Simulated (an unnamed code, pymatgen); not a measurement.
**From a powder pattern to the unit cell**

Radiation: neutrons of λ = 2.52 Å. One phase. Its formula is Al2Si2Pb. Its calculated density is 4.98 g/cm³.

Simulated with pymatgen: kinematic powder neutron diffraction, constant wavelength, bound coherent scattering lengths of natural elements, Lorentz factor 1/(sin² θ cos θ), nuclear scattering alone; no thermal factor. In this Laue class inequivalent planes fall at the same angle; a line is named by one strong member, which may differ between radiations. Listed are lines of intensity 1 or more between 10° and 150°.

```tsv
2θ (°)	I
19.984	7.0
41.569	1.2
46.532	94.6
59.515	81.1
62.735	15.0
75.849	87.0
78.096	48.5
79.381	4.0
87.901	4.6
93.874	37.2
102.428	19.2
104.371	45.3
107.302	54.1
120.349	5.6
123.316	40.6
135.962	29.5
139.209	48.3
145.394	100.0
```

**Task.** Index the lines, give the cell and say what the absences tell of the space group.

The lines index on hexagonal axes, where 1/d² = 4(h² + hk + k²)/(3a²) + l²/c². Least squares over the listed lines gives 4/(3a²) = 0.079314 and 1/c² = 0.018963 Å⁻².

```
 2θ (°)  1/d² obs  hkl  1/d² calc
 19.984   0.01896  001    0.01896
 41.569   0.07932  100    0.07931
 46.532   0.09828  011    0.09828
 59.515   0.15517  012    0.15517
 62.735   0.17066  003    0.17066
 75.849   0.23794  110    0.23794
 78.096   0.24998  103    0.24998
 79.381   0.25690  111    0.25691
 87.901   0.30341  004    0.30340
 93.874   0.33622  201    0.33622
102.428   0.38272  014    0.38272
104.371   0.39311  202    0.39311
107.302   0.40861  113    0.40861
120.349   0.47407  005    0.47407
123.316   0.48792  023    0.48792
135.962   0.54135  114    0.54135
139.209   0.55338  015    0.55338
145.394   0.57416  121    0.57416
```

Cell: a = 4.1001 Å, c = 7.2619 Å; volume 105.7 Å³.

In the true structure no condition holds for general hkl: the lattice is primitive. The space group sets no further condition on zones or rows. Absences alone leave P3, P-3, P312, P321, P3m1, P31m, P-31m, P-3m1, P6, P-6, P6/m, P622, P6mm, P-6m2, P-62m and P6/mmm; intensities must choose among them.

Z = ρV/(1.6605 M) = 4.98 × 105.7/(1.6605 × 317.33) = 1.00, so Z = 1.

The pattern was computed from this structure, Al2Si2Pb, P-3m1 (no. 164):

```csv
site,atom,x,y,z
1a,Pb,0,0,0
2d,Si,2/3,1/3,0.7390
2d,Al,2/3,1/3,0.3794
```

The structure is made up (other elements in a known structure type) and was relaxed with DFT (PBEsol) in that symmetry; it need not be stable.

Run times and hardware (Al2Si2Pb), all on 4 threads of Intel Xeon Platinum 8488C (Sapphire Rapids), shared host:

| program | run | level | atoms | k-mesh | cutoff | wall time |
| --- | --- | --- | --- | --- | --- | --- |
| pymatgen | neutron powder pattern | – | – | – | – | 1.7 s |
| unnamed code | cell relaxation | PBEsol | 5 | 8×8×4 | 420 eV | 5.7 s |

[Logs are printed without paths, hosts, clocks, repeated set-up lines and the standing remarks that a program may print on its own settings, such as how far it seeks lower states.]

[A formula made up here can match a known compound.]
